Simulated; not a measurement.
# Graphene on MoSe2: bands of a van der Waals stack, part 4 of 4

Wanted: the spectral function of graphene on MoSe2 in each sheet's zone.

DFT, PBEsol, plane-wave PAW, default files, scalar-relativistic.

So far. Step 3 (Effective bands): The largest force component on a free atom is 0.075 eV/Å. The relaxation held a dispersion term that this run leaves out, so the two needn't agree; the term doesn't enter the levels. At the Fermi level the DOS is 0.77 states/eV a cell, a small value.

## 4. Unfolding onto the lower sheet (continued)

A(k,E), bottom over k along the path and E. Zero: Fermi level.

Ten even steps from '_' (0.0 eV⁻¹) to '@' (5.8 eV⁻¹), each cell a mean:
```
______..::----::____________________::--------------::______
______________..--::____________----..____::--------________
----..____________..++%%@@@@**==..____::::..________::..----
::--++==--..____..--****==++##==--::--..__________..--++--::
......--==++****++**::______..++++++--::..--------::____....
__..::----....----..____________::----++**==----------::..__
--::______::::..______________________________________..::--
____________________________________________________________
____________________________________________________________
..________________________________________________________..
::----..____________----------..________________..::------::
______::--------++==..______..::----..__..--++**::__________
__________::----::::--++**++==------==****--....::__________
______..::..__::....--::....----::++++::....____....________
....::::__::--..==**----====----++--__..--::------++--::::..
..::____....__..::..++##**##**::__..--::____________::__....
....__::::__..::::++::______..++--______----------::..--....
----++==----------..____________--::__________....::--==++--
--==--------==--..________________====..__....________..::--
--::..__..--::______________________::**--::::--------::----
..____..::....__________________________--..______________..
----==--::::::::--..____________::------..::--------::..----
```
Columns: k along the path (Å⁻¹) from 0 to 3.03; rows upwards: E (eV) from -5.7 to 3.53.

Peaks of A(k,E) at the labelled points: for each region the eleven nearest the zero at most, each over 6 % of that point's highest, and the highest may be left out; weight and spread sum the levels within three half widths or 0.3 eV, so near peaks share levels. Peaks of the spectral function, the first 40 of 77 rows:

| point | weight on | E (eV) | A (1/eV) | weight near the peak | rms spread of levels (eV) |
| --- | --- | --- | --- | --- | --- |
| K | total | -4.8 | 15.39 | 2.54 | 0.011 |
| K | total | -4.22 | 6.497 | 0.995 | 0.014 |
| K | total | -3.76 | 6.394 | 0.996 | 0.006 |
| K | total | -3.14 | 6.043 | 0.912 | 0 |
| K | total | -2.82 | 8.424 | 1.52 | 0.022 |
| K | total | -2.48 | 5.183 | 0.86 | 0.019 |
| K | total | -0.7 | 6.346 | 0.998 | 0 |
| K | total | 0.86 | 6.234 | 1.002 | 0.005 |
| K | total | 1.88 | 6.121 | 0.958 | 0.025 |
| K | total | 2.36 | 2.806 | 1.341 | 0.115 |
| K | total | 2.62 | 5.025 | 1.341 | 0.115 |
| K | top | -4.8 | 9.821 | 1.546 | 0.003 |
| K | top | -3.14 | 2.168 | 0.307 | 0 |
| K | top | -2.82 | 7.846 | 1.446 | 0.022 |
| K | top | -2.48 | 2.537 | 0.41 | 0.02 |
| K | top | 0 | 0.639 | 0.099 | 0 |
| K | top | 2.42 | 1.192 | 0.285 | 0.076 |
| K | bottom | -4.82 | 6.43 | 0.995 | 0.004 |
| K | bottom | -4.22 | 6.091 | 0.943 | 0.006 |
| K | bottom | -3.76 | 6.118 | 0.961 | 0.004 |
| K | bottom | -3.14 | 3.875 | 0.605 | 0 |
| K | bottom | -2.8 | 0.6 | 0.074 | 0.02 |
| K | bottom | -2.48 | 2.646 | 0.45 | 0.018 |
| K | bottom | -0.7 | 6.315 | 0.996 | 0 |
| K | bottom | 0.86 | 6.222 | 0.999 | 0.003 |
| K | bottom | 1.88 | 6.042 | 0.943 | 0.016 |
| K | bottom | 2.36 | 1.977 | 1.056 | 0.113 |
| K | bottom | 2.62 | 4.701 | 1.056 | 0.113 |
| Γ | total | -3.88 | 0.922 | 0.24 | 0.054 |
| Γ | total | -3.78 | 0.981 | 0.24 | 0.055 |
| Γ | total | -2.88 | 12.59 | 2.082 | 0.025 |
| Γ | total | -2.56 | 6.767 | 1.01 | 0.004 |
| Γ | total | -1.84 | 12.81 | 2 | 0 |
| Γ | total | -1 | 6.345 | 0.999 | 0 |
| Γ | total | 2.28 | 12.9 | 3.996 | 0.135 |
| Γ | total | 2.56 | 13.08 | 3.996 | 0.135 |
| Γ | top | -4.72 | 0.072 | 0.011 | 0.006 |
| Γ | top | -3.88 | 0.869 | 0.239 | 0.054 |
| Γ | top | -3.78 | 0.918 | 0.24 | 0.055 |
| Γ | top | -3 | 0.535 | 0.083 | 0.006 |

From the Fermi level. Planar mean, electrostatic potential against z:

| z (Å) | planar mean, electrostatic potential (eV) |
| --- | --- |
| 0.0 | 4.53 |
| 0.5 | 4.60 |
| 1.0 | 4.67 |
| 1.5 | 4.67 |
| 2.0 | 4.67 |
| 2.5 | 4.67 |
| 3.0 | 4.67 |
| 3.5 | 4.67 |
| 4.0 | 4.66 |
| 4.5 | 4.63 |
| 5.0 | 4.51 |
| 5.5 | 3.93 |
| 6.0 | 1.21 |
| 6.5 | -4.25 |
| 7.0 | -5.52 |
| 7.5 | -6.03 |
| 8.0 | -9.50 |
| 8.5 | -17.4 |
| 9.0 | -13.4 |
| 9.5 | -6.40 |
| 10.0 | -5.74 |
| 10.5 | -5.00 |
| 11.0 | -1.44 |
| 11.5 | 3.24 |
| 12.0 | 3.98 |
| 12.5 | 2.59 |
| 13.0 | -5.84 |
| 13.5 | -26.9 |
| 14.0 | -14.1 |
| 14.5 | 1.05 |
| 15.0 | 3.82 |
| 15.5 | 4.29 |
| 16.0 | 4.37 |
| 16.5 | 4.39 |
| 17.0 | 4.39 |
| 17.5 | 4.39 |
| 18.0 | 4.39 |
| 18.5 | 4.39 |
| 19.0 | 4.39 |
| 19.5 | 4.39 |
| 20.0 | 4.45 |

Regions along c: top from 11.9 to 20.4 Å, bottom from 0.1 to 11.9 Å.

States with weight above 0.08 nearest the zero at K of the zone, within the window kept, -6.0 to 3.6 eV (levels that the program groups as degenerate share a row):

| E (eV) | weight, total | weight, top | weight, bottom |
| --- | --- | --- | --- |
| -2.79 | 0.76 | 0.71 | 0.05 |
| -2.49 | 0.68 | 0.31 | 0.36 |
| -2.44 | 0.18 | 0.09 | 0.09 |
| -0.70 | 1.00 | 0.00 | 1.00 |
| 0.87 | 1.00 | 0.00 | 1.00 |
| 1.88 | 0.95 | 0.01 | 0.94 |
| 2.35 | 0.32 | 0.06 | 0.26 |
| 2.41 | 0.10 | 0.09 | 0.01 |
| 2.45 | 0.14 | 0.09 | 0.05 |
| 2.61 | 0.78 | 0.04 | 0.74 |

States with weight above 0.08 nearest the zero at Γ of the zone, within the window kept, -6.0 to 3.6 eV (levels that the program groups as degenerate share a row):

| E (eV) | weight, total | weight, top | weight, bottom |
| --- | --- | --- | --- |
| -3.77 | 0.08 | 0.08 | 0.00 |
| -3.00 | 0.08 | 0.08 | 0.00 |
| -2.87 | 2.00 | 0.00 | 2.00 |
| -2.56 | 0.87 | 0.03 | 0.84 |
| -2.55 | 0.13 | 0.01 | 0.12 |
| -1.84 | 2.00 | 0.00 | 2.00 |
| -0.99 | 1.00 | 0.02 | 0.98 |
| 2.29 | 2.00 | 0.00 | 2.00 |
| 2.56 | 2.00 | 0.00 | 1.99 |

States with weight above 0.08 nearest the zero at M of the zone, within the window kept, -6.0 to 3.6 eV (levels that the program groups as degenerate share a row):

| E (eV) | weight, total | weight, top | weight, bottom |
| --- | --- | --- | --- |
| -2.55 | 0.29 | 0.02 | 0.27 |
| -2.53 | 0.66 | 0.06 | 0.61 |
| -1.42 | 0.33 | 0.01 | 0.33 |
| -1.41 | 0.67 | 0.01 | 0.66 |
| -1.31 | 0.33 | 0.00 | 0.33 |
| -1.31 | 0.67 | 0.00 | 0.67 |
| 1.31 | 0.67 | 0.00 | 0.67 |
| 1.31 | 0.33 | 0.00 | 0.33 |
| 1.73 | 0.67 | 0.00 | 0.66 |
| 1.73 | 0.33 | 0.00 | 0.33 |

The largest force component on a free atom is 0.075 eV/Å. The relaxation held a dispersion term that this run leaves out, so the two needn't agree; the term doesn't enter the levels.

## 5. Summary of results

| Item | Value |
| --- | --- |
| least gap of the main run, on its meshes and path | under 0.05 eV or none |
| work function, upper face | 4.39 eV |
| strongest listed peak within 13 eV of the zero, at 1486.7 eV | 2.4 eV binding, mostly Se 4p |
| strongest listed peak within 13 eV of the zero, at 21.2 eV | 5.6 eV binding, led by C 2p |
| Mo 4d centre of the filled part | -3.74 eV (5.3 states an atom) |

**Reading.** Graphene on MoSe2 has no clear gap on its mesh. At 21.2 eV the valence spectrum has its highest listed peaks within 10.8 eV at 1.5 eV (mixed, Mo 4d leading), 2.4 eV (mixed, Se 4p leading), 3.6 eV (mixed, C 2p leading), 4.4 eV (mixed, C 2p leading) and 5.6 eV (mixed, C 2p leading). At 1486.7 eV the valence spectrum has its highest listed peaks within 20.9 eV at 1.4 eV (Mo 4d), 2.4 eV (Se 4p), 3.7 eV (Se 4p), 4.5 eV (Se 4p) and 13.2 eV (Se 4s). The shell named is the one with most of the intensity, cross sections included, not always the one with most states there. In the main run, from 1486.7 eV towards hard X-rays the Se 4s share grows by 28 points, as its cross section falls more slowly with photon energy than those of the shells it gains on. With unfolded onto the lower sheet's zone, the work function stays within 0.02 eV. Each sheet is strained by 0.66 % to share the cell, which shifts its band edges from those of the free sheet. Unfolded onto one sheet's zone, the other sheet's bands appear as copies of varying weight, since they don't share its period.

Run times and hardware (Mo2C7Se4, 26 atoms, cutoff 420 eV), all on 4 threads of Arm Neoverse V1, shared host:

| run | level | k-mesh | wall time |
| --- | --- | --- | --- |
| relaxation of atoms | PBEsol+D3(BJ) | 3×3×1 | 1.8 min |
| SCF, states at listed k-points and DOS | PBEsol | 6×6×1 | 5.1 min |
| SCF and states at listed k-points | PBEsol | 6×6×1 | 5 min |

[Logs are printed without paths, hosts, clocks, repeated set-up lines and the standing remarks that a program may print on its own settings, such as how far it seeks lower states.]

[Hosts, paths, dates, database ids (printed as entryN), source tags and the programs' standing remarks are cut or masked in the printed files.]

[Maps of the electrostatic potential energy from the program leave out the sawtooth potential of an applied field or a dipole correction, so their vacuum need not be flat; work functions include it.]
